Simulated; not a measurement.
# 1T-CdCl2 bilayer (AA) in a perpendicular field, part 2 of 3

Aim: how the 1T-CdCl2 bilayer (AA) screens a field along its normal, and what the field does to its bands. A positive field points along +c.

Plane-wave DFT, PBE-D3(BJ), built-in PAW.

So far, gap on the k-mesh (eV): step 2 (relaxing the slab) 3.76.

### 3. Single point, field 0, start network

A sawtooth potential applies the field, turning back in the middle of the vacuum. With the dipole correction the typed value is the field outside the slab. The induced dipole is small, so the SCF threshold is tight.

The cell differs from the one that the last finished run ended in (c 44.378 → 26.783 Å).

input.yaml

```yaml
crystal:
  lattice:
    - [3.8508037389, 0.0, 0.0]
    - [-1.9254018695, 3.3348938629, 0.0]
    - [0.0, 0.0, 26.7826937755]
  atoms:
    - { symbol: Cl, position: [0.6666666667, 0.3333333333, 0.3360378936] }
    - { symbol: Cd, position: [0.0, 0.0, 0.3903246474] }
    - { symbol: Cl, position: [0.3333333333, 0.6666666667, 0.4443091021] }
    - { symbol: Cl, position: [0.6666666667, 0.3333333333, 0.5556908979] }
    - { symbol: Cd, position: [0.0, 0.0, 0.6096753526] }
    - { symbol: Cl, position: [0.3333333333, 0.6666666667, 0.6639621064] }
kpoints:
  mp_grid: { grid: [12, 12, 1] }
  band_path:
    path: [[0, 0, 0], [0.5, 0, 0], [0.33333333, 0.33333333, 0], [0, 0, 0]]
    npoints: 16
hamiltonian:
  xc: pbe
  dispersion: d3bj
scf:
  occupations: { method: fermi_dirac, width: 0.02585 }
  convergence: { dr2_threshold: 1.0e-10 }
efield:
  axis: 3
  dipole_correction: true
  ramp_position: 0.97
  ramp_width: 0.06
  amplitude: 0
output:
  dos: { projected: true, e_range: [-6, 5] }
  write_potential: true
  write_density: true
  volumetric_format: npy
  elf: true
```

The run is started by

```console
> dft run input.yaml --threads 2 --pin off --max-ram 3072MiB --backend cpu --events-out ev --progress --plain --runs-dir out
```

Numbers of over 12 decimals in the logs are rounded to 6 here.

The log of the run:

```text
[...]
Crystal: 6 atoms, lattice volume = 343.944 Å³
Basis set: ecut = 420 eV, 6749 PW (Γ)
Bands: 41, of which v1, the nominal top of the filled ones, is band 34 counted from 1 (33 counted from 0)
Symmetry: 6 space group operations
k-points: 19 of 144 (time reversal used)
[...]
SCF iter   1: F=—  HF=-20834.713565 eV  |F-HF|=—  |Δ(HF+E_count)|=         —  Δρ=3.81e-4  dr2=5.56e-4  ethr=1.77e-3  p=0.000 e·Å  D=1.37e-13 V/Å  ΔV_dip=-0.00 eV  dr2_dipole=1.79e-8  V_vac-E_F(+/−)=6.11/6.11 eV  ⟨swp⟩=13.1  Hψ=4346  notcnv=0
efield: sawtooth ramp at fractional position 0.9700 (set: `efield.ramp_position`, or a place that a band, a saddle search or an elastic batch's reference lends), width 0.0600; the density the first Hamiltonian is built on has a dipole p = 0.000 e·Å; the dipole correction subtracts the counter field D = 1.37e-13 V/Å, which shifts the + side's vacuum level by -0.00 eV against the − side's; the planar-averaged density in the ramp window peaks in size at 1.9e-6 e/Å³
[...]
SCF iter   2: F=—  HF=-20834.714983 eV  |F-HF|=—  |Δ(HF+E_count)|=   1.42e-3  Δρ=2.59e-4  dr2=3.09e-4  ethr=8.18e-7  p=-0.000 e·Å  D=-3.10e-5 V/Å  ΔV_dip=0.00 eV  dr2_dipole=1.61e-8  V_vac-E_F(+/−)=6.09/6.09 eV  ⟨swp⟩=3.1  Hψ=2059  notcnv=0  defer=49
[...]
SCF iter   9: F=-20834.715098 eV  HF=-20834.715098 eV  |F-HF|=8.00e-11  |Δ(HF+E_count)|=  1.35e-10  Δρ=9.57e-8  dr2=5.31e-11  ethr=1.00e-12  p=0.000 e·Å  D=6.01e-7 V/Å  ΔV_dip=-0.00 eV  dr2_dipole=9.67e-12  V_vac-E_F(+/−)=6.06/6.06 eV  ⟨swp⟩=15.0  Hψ=2763  notcnv=0
SCF 1 converged in 9 iterations: F = -20834.715098 eV  dr2 = 5.31e-11
[...]
NSCF: frozen V_eff on 49 k-points
efield: sawtooth ramp at fractional position 0.9700 (kept from the solve that this one continues, or follows in the run), width 0.0600; the density the first Hamiltonian is built on has a dipole p = 0.000 e·Å; the dipole correction subtracts the counter field D = 6.01e-7 V/Å, which shifts the + side's vacuum level by -0.00 eV against the − side's; the planar-averaged density in the ramp window peaks in size at 6.6e-8 e/Å³
WARN: The output density's exchange-correlation potential varies sharply where the density is thin. Do not read a vacuum level from v_tot or v_xc, or from such a field of the output density. On a cell that repeats whose density bears no net charge and no dipole along the vacuum's axis use v_es (v_loc + v_h of the components); under efield.dipole_correction with no amplitude use v_es + v_field, which holds any externa [...]
SCF converged after 9 iterations
Free energy (F): -20834.715098 eV
[...]
Internal energy: -20834.715098 eV  (E = F + TS)
E sigma→0 (E₀):  -20834.715098 eV
Fermi energy:    -0.948158 eV
Dipole field:    D = -0.000003 V/Å  (p = -0.000005 e·Å, saw-weighted, corrected)
Work function:   Φ+ = 6.0609 eV   Φ− = 6.0608 eV
Levels:          The Fermi level and band energies are counted from a zero that moves with the ramp; work functions are not
[...]
--- Band table (eV; the first three rows and the last of 19) ---
  k-point 0: bands = [... 30 lower, -2.9249, -2.9249, -2.8697, -2.8697, 0.8930, 1.4015, 3.3830, 3.4531, ... 3 higher]
  k-point 1: bands = [... 30 lower, -3.0460, -3.0202, -2.9371, -2.8759, 1.1090, 1.5404, 3.6183, 3.6875, ... 3 higher]
  k-point 2: bands = [... 30 lower, -3.3831, -3.0729, -2.9629, -2.8874, 1.5940, 1.8400, 4.1339, 4.2249, ... 3 higher]
  k-point 18: bands = [... 30 lower, -3.3305, -3.3305, -3.0255, -3.0255, 2.3711, 2.5542, 5.4824, 5.4825, ... 3 higher]
```

Elapsed: 50 s, on 2 threads of Intel Xeon at 2.50GHz (Skylake/Cascade Lake), shared host; peak memory 0.8 GiB.

Numbers from this step:

```
dipole along the normal            : -4.92e-6 e·Å
gap along the path                 : 3.763 eV
smallest direct gap along the path : 3.763 eV
ionisation energy, upper face      : 7.982 eV
electron affinity, upper face      : 4.220 eV
gap, the smaller of path and mesh  : 3.763 eV
```

Running mean over a fixed 2.5 Å (it still follows the layers) of the planar mean; the ramp of the sawtooth is left out. Table of electron's electrostatic potential energy less the Fermi level by z:

```
z (Å)  electron's electrostatic potential energy less the Fermi level (eV)
    4                                                                 6.06
    5                                                                 6.06
    6                                                                 6.05
    7                                                                 5.70
    8                                                                 2.40
    9                                                                -1.35
   10                                                                -3.88
   11                                                                -3.89
   12                                                                -1.03
   13                                                                 2.22
   14                                                                 1.62
   15                                                                -1.89
   16                                                                -3.89
   17                                                                -3.76
   18                                                               -0.494
   19                                                                 3.31
   20                                                                 5.89
   21                                                                 6.05
   22                                                                 6.06
   23                                                                 6.06
```

The density of states has structure finer than the step of the table below, so its rows give means over 0.25 eV, whole bins alone (the curve runs from -6 to 3.84 eV). Peaks (eV: height): -5.060: 19.4, -4.700: 12.7, -3.990: 9.38, -3.270: 19.3, -2.390: 12.8, -2.060: 49.7, 3.180: 10.2.

The density of states by energy, zero at the Fermi level of the run, which the smearing sets inside the gap; means over each step:

energy (eV), density of states (states/eV a cell) and a bar:
```
    -5.25        0.0 
    -5.00        9.5 ##############
    -4.75        5.0 #######
    -4.50        2.5 ####
    -4.25        4.3 ######
    -4.00        4.7 #######
    -3.75        4.7 #######
    -3.50        6.7 ##########
    -3.25       10.4 ###############
    -3.00        8.0 ############
    -2.75        5.5 ########
    -2.50        6.5 ##########
    -2.25        9.9 ##############
    -2.00       20.5 ##############################
    -1.75        0.0 
    -1.50        0.0 
    -1.25        0.0 
    -1.00        0.0 
    -0.75        0.0 
    -0.50        0.0 
    -0.25        0.0 
     0.00        0.0 
     0.25        0.0 
     0.50        0.0 
     0.75        0.0 
     1.00        0.0 
     1.25        0.0 
     1.50        0.0 
     1.75        0.0 
     2.00        0.2 
     2.25        0.3 
     2.50        0.8 #
     2.75        1.4 ##
     3.00        6.2 #########
     3.25        6.3 #########
     3.50        0.6 #
```

Projected DOS per atom over height of the atomic layer and energy from the Fermi level. Layers: Cl Cd Cl Cl Cd Cl from below.

Ten even steps from '_' (0.00 states/eV) to '@' (3.55 states/eV), each cell a mean:
```
____________
..++....++..
__..____..__
____________
____________
____________
____________
____________
____________
____________
____________
____________
..__....__..
@@..@@@@..@@
==__----__==
**__++++__**
==__====__==
::__----__::
..__....__..
----====----
____________
____________
```
Columns: height of the atomic layer (Å) from 9 to 17.8 (not evenly spaced); rows upwards: energy from the Fermi level (eV) from -5.96 to 3.76.

The electronic bands at the labelled points (eV, zero at the Fermi level of the run, which the smearing sets inside the gap):

```
  point  band 31  band 32  band 33  band 34  band 35  band 36  band 37  band 38
      Γ    -1.98    -1.98    -1.92    -1.92     1.84     2.35     4.33     4.40
halfway    -2.47    -2.08    -2.04    -1.95     2.91     3.06     5.22     5.42
      M    -2.14    -2.09    -2.07    -1.96     2.83     2.95     5.08     5.18
halfway    -2.31    -2.26    -2.10    -2.02     3.18     3.19     5.66     5.84
      K    -2.38    -2.38    -2.08    -2.08     3.32     3.50     6.43     6.43
halfway    -2.36    -2.26    -2.19    -1.97     3.14     3.17     5.83     5.95
      Γ    -1.98    -1.98    -1.92    -1.92     1.84     2.35     4.33     4.40
```

Valence density in the ca plane at fractional y = 0.000, with atoms of Cd within 0.2 Å of it. It is the smooth field of the valence electrons, not physical close to the nuclei.

Ten steps, logarithmic in the rise over the least value, from '0' (0 e/Å³) to '9' (23 e/Å³), each cell a mean:
```
00000000000000000000014898520000000001479862
00000000000000000000012565310000000001246531
00000000000000000000011122111000000001112211
00000000000000000001111000111100000111110011
00000000000000000001111000111110000111100011
00000000000000000001111000111100000111100011
00000000000000000000111111111100000011111111
00000000000000000000011343210000000001134321
00000000000000000000013687410000000001368752
00000000000000000000015899620000000001489973
```
Columns run along c (16.0 Å, from fractional 0.06 to 0.66 of the cell), rows up along a (3.9 Å). Atoms in or near the plane, at fractional coordinates: Cd at (0.39, 0.00), Cd at (0.61, 0.00).

ELF in the ca plane at fractional y = 0.000, with atoms of Cd within 0.2 Å of it. It is the smooth field of the valence electrons, not physical close to the nuclei.

Ten even steps from '0' (0.00) to '9' (0.86), each cell a mean:
```
00000000000000000000014687420000000001368752
00000000000000000001112454211100000011245431
00000000000000000134421121124431002443112112
00000000000000002467763101267752004777410125
00000000000000012578885201478872015888620147
00000000000000002478875101478862005788520136
00000000000000001346642111146641003565211113
00000000000000000012211233112210001221123321
00000000000000000000013566410000000001256642
00000000000000000000014798521000000001479852
```
Columns run along c (16.0 Å, from fractional 0.06 to 0.66 of the cell), rows up along a (3.9 Å). Atoms in or near the plane, at fractional coordinates: Cd at (0.39, 0.00), Cd at (0.61, 0.00).

Electrostatic potential energy in the ca plane at fractional y = 0.000, with atoms of Cd within 0.2 Å of it. With pseudopotentials it is smooth inside the atoms' cores, unlike the true potential.

Values in eV, 6 rows by 16 columns, each cell a mean:
```
  5   5   5   5   5   5   4   0 -22 -20   1   4   4  -2 -24 -18
  5   5   5   5   5   5   4   2  -6  -5   2   4   4   1  -7  -4
  5   5   5   5   5   5   4   1   2   2   1   4   4   1   2   1
  5   5   5   5   5   5   4   1   1   1   1   4   4   1   1   1
  5   5   5   5   5   5   4   2 -11 -10   2   4   4   1 -13  -8
  5   5   5   5   5   5   4   0 -24 -22   1   4   4  -3 -25 -20
```
Columns run along c (16.0 Å, from fractional 0.06 to 0.66 of the cell; values clipped at the 3rd and 97th percentile), rows up along a (3.9 Å). Atoms in or near the plane, at fractional coordinates: Cd at (0.39, 0.00), Cd at (0.61, 0.00).

The gap is 3.76 eV, with the valence edge 7.98 eV and the conduction edge 4.22 eV under the upper vacuum level.

### 4. Atoms held, field 0.1 V/Å

Changes to input.yaml since step 3:

```diff
@@ -26,7 +26,6 @@
   dipole_correction: true
-  ramp_position: 0.97
-  ramp_width: 0.06
-  amplitude: 0
+  ramp_position: 0.9522
+  ramp_width: 0.0956
+  amplitude: 0.1
 output:
-  dos: { projected: true, e_range: [-6, 5] }
   write_potential: true
@@ -34,2 +33 @@
   volumetric_format: npy
-  elf: true
```

The log of the run:

```text
[...]
Crystal: 6 atoms, lattice volume = 343.944 Å³
Basis set: ecut = 420 eV, 6749 PW (Γ)
Bands: 41, of which v1, the nominal top of the filled ones, is band 34 counted from 1 (33 counted from 0)
Symmetry: 6 space group operations
k-points: 19 of 144 (time reversal used)
[...]
k-point 0: bands = [... 30 lower, -2.9981, -2.9981, -2.7941, -2.7941, 0.8737, 1.4193, 3.3112, 3.5232, ... 3 higher]
  k-point 1: bands = [... 30 lower, -3.1108, -3.0080, -2.9387, -2.8026, 1.0867, 1.5613, 3.5439, 3.7593, ... 3 higher]
  k-point 2: bands = [... 30 lower, -3.3226, -3.0575, -3.0290, -2.8195, 1.5589, 1.8739, 4.0554, 4.2953, ... 3 higher]
  k-point 18: bands = [... 30 lower, -3.3635, -3.3522, -3.0107, -2.9843, 2.3290, 2.5955, 5.4417, 5.4708, ... 3 higher]
[key lines of the parts left out:]
SCF converged after 11 iterations
Free energy (F): -20834.717914 eV
Fermi energy:    -0.926311 eV
Dipole field:    D = 0.029639 V/Å  (p = 0.056336 e·Å, saw-weighted, corrected)
```

The job ended after 55 s (2 threads; peak memory 0.69 GiB).

The dipole is 0.0563 e·Å, and the gap 3.668 eV.

### 5. Atoms held, field -0.1 V/Å

Changes to input.yaml since step 4:

```diff
@@ -28,3 +28,3 @@
   ramp_width: 0.0956
-  amplitude: 0.1
+  amplitude: -0.1
 output:
```

The log of the run:

```text
[...]
Crystal: 6 atoms, lattice volume = 343.944 Å³
Basis set: ecut = 420 eV, 6749 PW (Γ)
Bands: 41, of which v1, the nominal top of the filled ones, is band 34 counted from 1 (33 counted from 0)
Symmetry: 6 space group operations
k-points: 19 of 144 (time reversal used)
[...]
k-point 0: bands = [... 30 lower, -2.9981, -2.9981, -2.7941, -2.7941, 0.8737, 1.4193, 3.3112, 3.5232, ... 3 higher]
  k-point 1: bands = [... 30 lower, -3.1108, -3.0080, -2.9387, -2.8026, 1.0867, 1.5613, 3.5439, 3.7593, ... 3 higher]
  k-point 2: bands = [... 30 lower, -3.3226, -3.0575, -3.0290, -2.8195, 1.5589, 1.8739, 4.0554, 4.2953, ... 3 higher]
  k-point 18: bands = [... 30 lower, -3.3635, -3.3522, -3.0107, -2.9843, 2.3290, 2.5955, 5.4417, 5.4708, ... 3 higher]
[key lines of the parts left out:]
SCF converged after 11 iterations
Free energy (F): -20834.717914 eV
Fermi energy:    -0.926311 eV
Dipole field:    D = -0.029639 V/Å  (p = -0.056336 e·Å, saw-weighted, corrected)
```

The job ended after 55 s (2 threads; peak memory 0.69 GiB).

The dipole is -0.0563 e·Å, and the gap 3.668 eV.

### 6. Atoms held, field 0.2 V/Å

Changes to input.yaml since step 5:

```diff
@@ -28,3 +28,3 @@
   ramp_width: 0.0956
-  amplitude: -0.1
+  amplitude: 0.2
 output:
```

The log of the run:

```text
[...]
Crystal: 6 atoms, lattice volume = 343.944 Å³
Basis set: ecut = 420 eV, 6749 PW (Γ)
Bands: 41, of which v1, the nominal top of the filled ones, is band 34 counted from 1 (33 counted from 0)
Symmetry: 6 space group operations
k-points: 19 of 144 (time reversal used)
[...]
k-point 0: bands = [... 30 lower, -3.0886, -3.0886, -2.6945, -2.6945, 0.8222, 1.4663, 3.2103, 3.6182, ... 3 higher]
  k-point 1: bands = [... 30 lower, -3.1250, -3.0987, -2.8405, -2.7039, 1.0292, 1.6145, 3.4381, 3.8554, ... 3 higher]
  k-point 2: bands = [... 30 lower, -3.2320, -3.1199, -3.0146, -2.7229, 1.4825, 1.9465, 3.9240, 4.3623, ... 3 higher]
  k-point 18: bands = [... 30 lower, -3.4351, -3.4083, -2.9560, -2.9074, 2.2471, 2.6755, 5.3690, 5.4142, ... 3 higher]
[key lines of the parts left out:]
SCF converged after 11 iterations
Free energy (F): -20834.726365 eV
Fermi energy:    -0.904129 eV
Dipole field:    D = 0.059285 V/Å  (p = 0.112687 e·Å, saw-weighted, corrected)
```

Elapsed: 57 s, on 2 threads; peak memory 0.69 GiB; 1.9 min of CPU time.

The dipole is 0.113 e·Å, and the gap 3.517 eV.

[end of part 2 of 3]

[Logs are printed without paths, hosts, clocks, repeated set-up lines and the standing remarks that a program may print on its own settings, such as how far it seeks lower states.]

[Hosts, paths, dates, database ids (printed as entryN), source tags and the programs' standing remarks are cut or masked in the printed files.]

[Maps of the electrostatic potential energy from the program leave out the sawtooth potential of an applied field or a dipole correction, so their vacuum need not be flat; planar profiles and work functions include it.]

[The density of states shown here was stored with 400 of the rows of the run's finer table, so its peaks can read low, often by over a quarter, or be missed, and its means over a window can be off by a tenth or more.]
